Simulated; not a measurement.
# How the conductance of RuAl/SiC/TiC changes with thickness

Wanted: T(E), the conductance and its decay constant for RuAl/SiC/TiC. The lower electrode is RuAl B2(001), the upper one TiC rock salt(001); the barrier is SiC zinc blende(001) (C and C faces). In the first transport cell, after relaxation, the nearest pair of electrode and barrier is Ru–C at 2.30 Å, at a slant, at the lower face and Ti–C at 2.37 Å, at a slant, at the upper one. All share a net of side 3.0 Å, which strains the lower electrode by +0.0 %, the upper one by -2.0 % and the barrier by -3.1 %, against typed lattice constants near PBE's. The first steps treat the bulk electrodes alone.

Method: PBE DFT, plane waves, PAW files, in the first sound run; inputs show where later runs differ.

The structure was built from a prototype and need not be the compound's stable phase.

## (1) Set-up

Symmetry: Pm-3m, No. 221, cubic system. The conventional cell has a = 3.000 Å, b = 3.000 Å, c = 3.000 Å, α = 90.00°, β = 90.00°, γ = 90.00°. Nearest to Ru lie 8 Al at 2.60 Å. Al has 8 Ru at 2.60 Å nearest. Farther neighbours are not listed.

## (2) The strained electrode, 2 atoms, electrode RuAl B2(001)

The electrode is held to the junction's net and relaxed along the normal; its spacing is used for the ideal lead layers.

input.yaml reads:

```yaml
crystal:
  lattice:
    - [3.0, 0.0, 0.0]
    - [0.0, 3.0, 0.0]
    - [0.0, 0.0, 3.0]
  atoms:
    - { symbol: Ru, position: [0.0, 0.0, 0.0] }
    - { symbol: Al, position: [0.5, 0.5, 0.5] }
kpoints:
  mp_grid: { grid: [12, 12, 10] }
scf:
  occupations: { method: fermi_dirac, width: 0.1 }
  max_iter: 150
hamiltonian:
  xc: pbe
relax:
  f_tol: 0.01
  max_steps: 40
  cell: { fix: [a, b, angles] }
```

On the command line:

```bash
> dft run input.yaml --threads 4 --pin off --max-ram 10240MiB --backend cpu --events-out ev --progress --plain --runs-dir out
```

Numbers of over 12 decimals in the logs are rounded to 6 here.

What it wrote:

```text
Warning: crystal.symmetry: narrowed to the stabiliser of the fixed cell quantities (relax.cell.fix) — unitary ops 48 → 16. The narrowing is safe, since a smaller group never makes results wrong: the run goes on under it, on as many k-points as the starting group would need, or more. Excluded: 32 operations that would move a fixed cell quantity at a test strain (relax.cell.fix fixes a, b, alpha, beta, gamma). The cell can leave their symmetry as it relaxes.
Engine: dft, aarch64-unknown-linux-gnu
Pseudopotentials: kind: paw
Pseudopotential: Ru, paw, valence charge 16, recommended cutoff 420 eV (normal), Ru.paw
Pseudopotential: Al, paw, valence charge 3, recommended cutoff 420 eV (normal), Al.paw
Functional definition: PBE
  parameter kappa = 0.804
  parameter beta = 0.066725
  exchange = pbe_x(kappa = kappa, mu = beta*pi^2/3)
  correlation = pbe_c(beta = beta)
Crystal: 2 atoms, lattice volume = 27.000 Å³
Basis set: ecut = 420 eV, 515 PW (Γ), exchange–correlation on 48×48×48 points (8 copies of the dense FFT grid, shifted against one another)
Bands: 14, of which v1, the nominal top of the filled ones, is band 10 counted from 1 (9 counted from 0)
Symmetry: 16 space group operations
k-points: 168 of 1440
Non-local potential: Ru, projectors of the file, l = 0: 3, l = 1: 2, l = 2: 2, l = 3: 1
Non-local potential: Al, projectors of the file, l = 0: 2, l = 1: 2, l = 2: 1
PAW form: soft (Blöchl's): semilocal exchange-correlation on the pseudo side does not see the compensation charge
PAW one-centre angular grid: Ru, 590 points (default); XC on 64 Gauss nodes
PAW one-centre angular grid: Al, 110 points (default); XC on 64 Gauss nodes
Initial density: superposition of atomic densities (neutral atoms: chi_scale 0, normalization atom), corrected by the library's trained network
Initial wavefunctions: pseudopotential atomic-orbital guess
Functional: x = pbe(κ = 0.804, μ = 0.219515), c = pbe(β = 0.066725)
SCF iter   1: F=—  HF=-6417.499771 eV  |F-HF|=—  |Δ(HF+E_count)|=         —  Δρ=3.80e-3  dr2=4.15e-3  ethr=1.77e-3  ⟨swp⟩=5.0  Hψ=12258  notcnv=0
preconditioner: auto → none  [metal: Δε(μ)=0.027 eV  Ē_g=8.806 eV  σ=0.100 eV  W_gap=0.07  n_scr=6 (ndim 8)  ℏωp=23.7 eV  f_vac=0.000  D(μ)=1.46/eV (n_scr^D=18)  sad-step TF]
SCF iter   2: F=—  HF=-6417.499177 eV  |F-HF|=—  |Δ(HF+E_count)|=   5.95e-4  Δρ=2.30e-3  dr2=1.75e-3  ethr=2.18e-5  ⟨swp⟩=2.0  Hψ=3918  notcnv=0
SCF iter   3: F=—  HF=-6417.498830 eV  |F-HF|=—  |Δ(HF+E_count)|=   3.46e-4  Δρ=2.89e-4  dr2=1.71e-5  ethr=9.22e-6  ⟨swp⟩=2.1  Hψ=2961  notcnv=0
SCF iter   4: F=—  HF=-6417.498809 eV  |F-HF|=—  |Δ(HF+E_count)|=   2.09e-5  Δρ=8.72e-5  dr2=9.25e-7  ethr=8.99e-8  ⟨swp⟩=2.1  Hψ=3123  notcnv=0
iter 5 did not close the SCF: its close was put off for the readings that it lacked (scf_convergence_deferred on its scf_iter line)
SCF iter   5: F=-6417.498809 eV  HF=-6417.498809 eV  |F-HF|=2.11e-9  |Δ(HF+E_count)|=   3.48e-8  Δρ=1.03e-5  dr2=6.98e-9  ethr=4.87e-9  ⟨swp⟩=2.3  Hψ=3896  notcnv=0
SCF iter   6: F=-6417.498809 eV  HF=-6417.498809 eV  |F-HF|=2.24e-10  |Δ(HF+E_count)|=  7.79e-10  Δρ=2.45e-6  dr2=5.24e-10  ethr=3.67e-11  ⟨swp⟩=1.9  Hψ=7245  notcnv=0
SCF 1 converged in 6 iterations: F = -6417.498809 eV  dr2 = 5.24e-10
  greatest PAW one-centre occupation: 0.998 electrons in one spin orbital (limit 2), on the Ru atom at site 0 (counted from 0), in its partial waves of l = 0
relax step   1: F+E_penalty+E_count = -6417.49880928 eV  Δ(F+E_penalty+E_count) = +0.000e0 eV  max|allowed force component| = 7.396e-32 eV/Å  Δτ_max = 0.0000 Å  P = +0.897 GPa  Ω = 27.000 Å³  fix = [a, b, alpha, beta, gamma]  reactions: a +1.032, b +1.032 GPa  (6 SCF iters, dr2 threshold 1.00e-7 eV, accepted)
Crystal: 2 atoms, lattice volume = 27.067 Å³
Initial density: handed on by an earlier stage of this run
Initial wavefunctions: those handed on with the density
iter 1 solved again at ethr=2.07e-7 eV; its pass at ethr=3.10e-3 eV (dr2=3.93e-5 eV) is discarded
SCF iter   1: F=—  HF=-6417.498904 eV  |F-HF|=—  |Δ(HF+E_count)|=         —  Δρ=3.56e-4  dr2=3.53e-5  ethr=2.07e-7  ⟨swp⟩=2.0  Hψ=13764  notcnv=0
preconditioner: auto → none  [metal: Δε(μ)=0.009 eV  Ē_g=8.797 eV  σ=0.100 eV  W_gap=0.02  n_scr=6 (ndim 8)  ℏωp=23.7 eV  f_vac=0.000  D(μ)=1.48/eV (n_scr^D=18)]
SCF iter   2: F=—  HF=-6417.498877 eV  |F-HF|=—  |Δ(HF+E_count)|=   2.72e-5  Δρ=1.42e-4  dr2=3.77e-6  ethr=1.86e-7  ⟨swp⟩=2.0  Hψ=3007  notcnv=0
iter 3 did not close the SCF: its close was put off for the readings that it lacked (scf_convergence_deferred on its scf_iter line)
SCF iter   3: F=-6417.498876 eV  HF=-6417.498876 eV  |F-HF|=1.34e-7  |Δ(HF+E_count)|=   8.92e-7  Δρ=2.91e-5  dr2=1.89e-7  ethr=1.98e-8  ⟨swp⟩=1.8  Hψ=2877  notcnv=0
iter 4 did not close the SCF: its close was put off for the readings that it lacked (scf_convergence_deferred on its scf_iter line)
SCF iter   4: F=-6417.498876 eV  HF=-6417.498876 eV  |F-HF|=4.47e-10  |Δ(HF+E_count)|=   3.65e-8  Δρ=3.71e-6  dr2=1.30e-9  ethr=9.95e-10  ⟨swp⟩=2.1  Hψ=3700  notcnv=0
iter 5 did not close the SCF: its close was put off for the readings that it lacked (scf_convergence_deferred on its scf_iter line)
SCF iter   5: F=-6417.498876 eV  HF=-6417.498876 eV  |F-HF|=5.46e-12  |Δ(HF+E_count)|=  9.53e-10  Δρ=7.42e-7  dr2=3.98e-11  ethr=6.84e-12  ⟨swp⟩=2.5  Hψ=3800  notcnv=0
SCF iter   6: F=-6417.498876 eV  HF=-6417.498876 eV  |F-HF|=1.82e-12  |Δ(HF+E_count)|=  1.64e-11  Δρ=1.36e-7  dr2=3.38e-12  ethr=1.00e-12  ⟨swp⟩=1.0  Hψ=5376  notcnv=0
SCF 2 converged in 6 iterations: F = -6417.498876 eV  dr2 = 3.38e-12
relax step   2: F+E_penalty+E_count = -6417.49887586 eV  Δ(F+E_penalty+E_count) = -6.658e-5 eV  max|allowed force component| = 4.437e-31 eV/Å  Δτ_max = 0.0000 Å  P = +0.388 GPa  Ω = 27.067 Å³  energy of the carried Pulay correction = -2.808e-5 eV  fix = [a, b, alpha, beta, gamma]  reactions: a +0.668, b +0.668 GPa  (6 SCF iters, dr2 threshold 2.00e-7 eV, accepted)
Crystal: 2 atoms, lattice volume = 27.053 Å³
iter 1 solved again at ethr=1.03e-8 eV; its pass at ethr=3.10e-3 eV (dr2=1.96e-6 eV) is discarded
SCF iter   1: F=—  HF=-6417.498910 eV  |F-HF|=—  |Δ(HF+E_count)|=         —  Δρ=7.71e-5  dr2=1.69e-6  ethr=1.03e-8  ⟨swp⟩=2.0  Hψ=13768  notcnv=0
preconditioner: auto → none  [metal: Δε(μ)=0.008 eV  Ē_g=8.800 eV  σ=0.100 eV  W_gap=0.02  n_scr=6 (ndim 8)  ℏωp=23.7 eV  f_vac=0.000  D(μ)=1.47/eV (n_scr^D=18)]
SCF iter   2: F=—  HF=-6417.498890 eV  |F-HF|=—  |Δ(HF+E_count)|=   2.05e-5  Δρ=3.02e-5  dr2=1.65e-7  ethr=8.87e-9  ⟨swp⟩=2.0  Hψ=3144  notcnv=0
iter 3 did not close the SCF: its close was put off for the readings that it lacked (scf_convergence_deferred on its scf_iter line)
SCF iter   3: F=-6417.498890 eV  HF=-6417.498890 eV  |F-HF|=5.18e-9  |Δ(HF+E_count)|=   3.72e-8  Δρ=6.13e-6  dr2=7.93e-9  ethr=8.68e-10  ⟨swp⟩=1.4  Hψ=2579  notcnv=0
iter 4 did not close the SCF: its close was put off for the readings that it lacked (scf_convergence_deferred on its scf_iter line)
SCF iter   4: F=-6417.498890 eV  HF=-6417.498890 eV  |F-HF|=2.00e-11  |Δ(HF+E_count)|=   1.11e-9  Δρ=7.06e-7  dr2=4.14e-11  ethr=4.17e-11  ⟨swp⟩=2.2  Hψ=3270  notcnv=0
iter 5 did not close the SCF: its close was put off for the readings that it lacked (scf_convergence_deferred on its scf_iter line)
SCF iter   5: F=-6417.498890 eV  HF=-6417.498890 eV  |F-HF|=1.82e-12  |Δ(HF+E_count)|=  2.91e-11  Δρ=1.63e-7  dr2=1.96e-12  ethr=1.00e-12  ⟨swp⟩=1.7  Hψ=2690  notcnv=0
SCF iter   6: F=-6417.498890 eV  HF=-6417.498890 eV  |F-HF|=1.82e-12  |Δ(HF+E_count)|=  1.82e-12  Δρ=2.01e-8  dr2=7.22e-14  ethr=1.00e-12  ⟨swp⟩=1.0  Hψ=5378  notcnv=0
SCF 3 converged in 6 iterations: F = -6417.498890 eV  dr2 = 7.22e-14
relax step   3: F+E_penalty+E_count = -6417.49888958 eV  Δ(F+E_penalty+E_count) = -1.372e-5 eV  max|allowed force component| = 4.930e-30 eV/Å  Δτ_max = 0.0000 Å  P = +0.497 GPa  Ω = 27.053 Å³  energy of the carried Pulay correction = -2.207e-5 eV  fix = [a, b, alpha, beta, gamma]  reactions: a +0.745, b +0.745 GPa  (6 SCF iters, dr2 threshold 7.27e-8 eV, accepted)
Initial wavefunctions: pseudopotential atomic-orbital guess (no wavefunctions were taken with the density)
iter 1 solved again at ethr=8.71e-9 eV; its pass at ethr=3.10e-3 eV (dr2=1.65e-6 eV) is discarded
SCF iter   1: F=—  HF=-6417.498929 eV  |F-HF|=—  |Δ(HF+E_count)|=         —  Δρ=4.95e-6  dr2=1.63e-9  ethr=8.71e-9  ⟨swp⟩=3.0  Hψ=18615  notcnv=0
SCF iter   2: F=—  HF=-6417.498909 eV  |F-HF|=—  |Δ(HF+E_count)|=   2.01e-5  Δρ=2.33e-6  dr2=3.50e-10  ethr=8.59e-12  ⟨swp⟩=2.0  Hψ=3981  notcnv=0
SCF iter   3: F=—  HF=-6417.498909 eV  |F-HF|=—  |Δ(HF+E_count)|=  2.35e-10  Δρ=1.06e-6  dr2=6.03e-11  ethr=1.84e-12  ⟨swp⟩=1.0  Hψ=2354  notcnv=0
iter 4 did not close the SCF: its close was put off for the readings that it lacked (scf_convergence_deferred on its scf_iter line)
SCF iter   4: F=-6417.498909 eV  HF=-6417.498909 eV  |F-HF|=0.00e0  |Δ(HF+E_count)|=  8.28e-11  Δρ=6.53e-8  dr2=3.03e-13  ethr=1.00e-12  ⟨swp⟩=1.0  Hψ=2352  notcnv=0
iter 5 did not close the SCF: its close was put off for the readings that it lacked (scf_convergence_deferred on its scf_iter line)
SCF iter   5: F=-6417.498909 eV  HF=-6417.498909 eV  |F-HF|=9.09e-13  |Δ(HF+E_count)|=  1.82e-12  Δρ=1.59e-8  dr2=4.37e-14  ethr=1.00e-12  ⟨swp⟩=1.0  Hψ=2352  notcnv=0
iter 6 did not close the SCF: its close was put off for the readings that it lacked (scf_convergence_deferred on its scf_iter line)
SCF iter   6: F=-6417.498909 eV  HF=-6417.498909 eV  |F-HF|=0.00e0  |Δ(HF+E_count)|=    0.00e0  Δρ=3.91e-9  dr2=3.53e-15  ethr=1.00e-12  ⟨swp⟩=1.0  Hψ=2352  notcnv=0
iter 7 did not close the SCF: its close was put off for the readings that it lacked (scf_convergence_deferred on its scf_iter line)
SCF iter   7: F=-6417.498909 eV  HF=-6417.498909 eV  |F-HF|=1.82e-12  |Δ(HF+E_count)|=  1.82e-12  Δρ=9.45e-10  dr2=2.80e-16  ethr=1.00e-12  ⟨swp⟩=1.0  Hψ=2352  notcnv=0
SCF iter   8: F=-6417.498909 eV  HF=-6417.498909 eV  |F-HF|=3.64e-12  |Δ(HF+E_count)|=  3.64e-12  Δρ=1.89e-10  dr2=9.86e-18  ethr=1.00e-12  ⟨swp⟩=2.0  Hψ=6360  notcnv=0
SCF 4 converged in 8 iterations: F = -6417.498909 eV  dr2 = 9.86e-18
relax step   4: F+E_penalty+E_count = -6417.49890933 eV  Δ(F+E_penalty+E_count) = -1.976e-5 eV  max|allowed force component| = 4.980e-30 eV/Å  Δτ_max = 0.0000 Å  P = +0.497 GPa  Ω = 27.053 Å³  fix = [a, b, alpha, beta, gamma]  reactions: a +0.746, b +0.746 GPa  stress off target by 7.31e-4 GPa on what of the cell is left free  SCF on the basis re-selected at this cell (its energy is not comparable with the rows above)  (8 SCF iters)
basis re-selected at this cell: Δ(F+E_penalty+E_count) = -1.976e-5 eV, ΔP = +0.000 GPa vs the last step (what re-selecting the basis moved, of the pressure what is left beyond the Pulay correction that the steps carried, after the strain that the cell walked since its last selection, with what the two solves' SCF thresholds leave and, on support functions, any second-order correction that the steps lacked; it is no m [...]
SCF converged after 8 iterations
Free energy (F): -6417.498909 eV
Harris-Foulkes:  -6417.498909 eV  (|F-HF|=3.64e-12)
Internal energy: -6417.450016 eV  (E = F + TS)
E sigma→0 (E₀):  -6417.474463 eV
Entropy (-TS):   -0.048893 eV (-24.447 meV/atom)
Fermi energy:    15.922109 eV
--- Per-component energies (eV) ---
  E_band       = -123.290806
  E_kinetic    = 542.725784
  E_local      = -1807.888336  (includes V_loc(G=0)·N_el)
  E_nonlocal   = 354.563318
  E_hartree    = 642.298545
  E_xc         = -232.028971
  E_vxc        = -270.464720  (∫ρ·V_xc dr)
  E_paw        = -3929.175823  (= ΣΔE_a)
  E_vpaw       = -226.823772  (= ΣTr[D̂ρ^β])
  E_aug_tail   = -0.000170  (compensation charges beyond the density's cutoff)
  E_ewald      = -1987.944363
  E_smearing   = -0.048893  (= −TS)
  E_closure    = 0.000000  (closes the sum)
  Σ components = -6417.498909   (vs F -6417.498909, Δ=0.00e0)
--- Forces (eV/Å), atoms counted from 1 ---
  atom   1  Ru     0.00000000     0.00000000     0.00000000
  atom   2  Al    -0.00000000    -0.00000000     0.00000000
  max |Σ_I F_I| component: 3.25e-30 eV/Å
--- Stress (GPa, compression-positive) ---
        0.745526      -0.000000      -0.000000
       -0.000000       0.745526      -0.000000
       -0.000000      -0.000000      -0.000731
  P = ⅓ Tr σ = 0.4968 GPa (4.968 kbar)
--- Relaxed structure (3 steps of the walk, 3 accepted, 1 SCFs on fresh bases) ---
  F+E_penalty+E_count = -6417.49890933 eV   max|allowed force component| = 4.980e-30 eV/Å   (the final SCF, on the basis selected at the relaxed cell)
  cell:  # Å, volume = 27.0527 Å³
    - [3.0, 0.0, 0.0]
    - [0.0, 3.0, 0.0]
    - [0.0, 0.0, 3.005855]
  atoms:
    - { symbol: Ru, position: [0, 0, 0.0] }
    - { symbol: Al, position: [0.5, 0.5, 0.500000] }
```

It took 3.8 s on 4 threads of Arm Neoverse V1, shared host; peak memory 0.37 GiB.

The steps of the relaxation:

```
step  energy less that of the first step (eV)  largest force component (eV/Å)  pressure (GPa)  volume (Å³)
   1                                   0.0000                          0.0000            0.90        27.00
   2                                  -0.0001                          0.0000            0.39        27.07
   3                                  -0.0001                          0.0000            0.50        27.05
  4*                                  -0.0001                          0.0000            0.50        27.05
```

Relaxation steps marked * repeat the geometry before them on a plane-wave basis chosen anew for their cell, so energy and pressure can jump there.

```
     cell as run  before  after  change
           a (Å)   3.000  3.000  +0.0 %
           b (Å)   3.000  3.000  +0.0 %
           c (Å)   3.000  3.006  +0.2 %
volume (Å³/atom)   13.50  13.53  +0.2 %
```

Final coordinates:

```cif
data_structure
_symmetry_space_group_name_H-M 'P 1'
_symmetry_Int_Tables_number 1
_cell_length_a 3.0000
_cell_length_b 3.0000
_cell_length_c 3.0059
_cell_angle_alpha 90.000
_cell_angle_beta 90.000
_cell_angle_gamma 90.000
_cell_volume 27.05
loop_
_atom_site_label
_atom_site_type_symbol
_atom_site_fract_x
_atom_site_fract_y
_atom_site_fract_z
_atom_site_occupancy
Ru1 Ru 0.00000 0.00000 0.00000 1
Al2 Al 0.50000 0.50000 0.50000 1
```

Numbers from this step:

```
free energy  : -6417.4989 eV
Fermi energy : 15.92 eV
pressure     : 0.4968 GPa
```

The cell grew by 0.2 % in volume.

[end of part 1 of 5]

[Logs are printed without paths, hosts, clocks, repeated set-up lines and the standing remarks that a program may print on its own settings, such as how far it seeks lower states.]

[Hosts, paths, dates, database ids (printed as entryN), source tags and the programs' standing remarks are cut or masked in the printed files.]
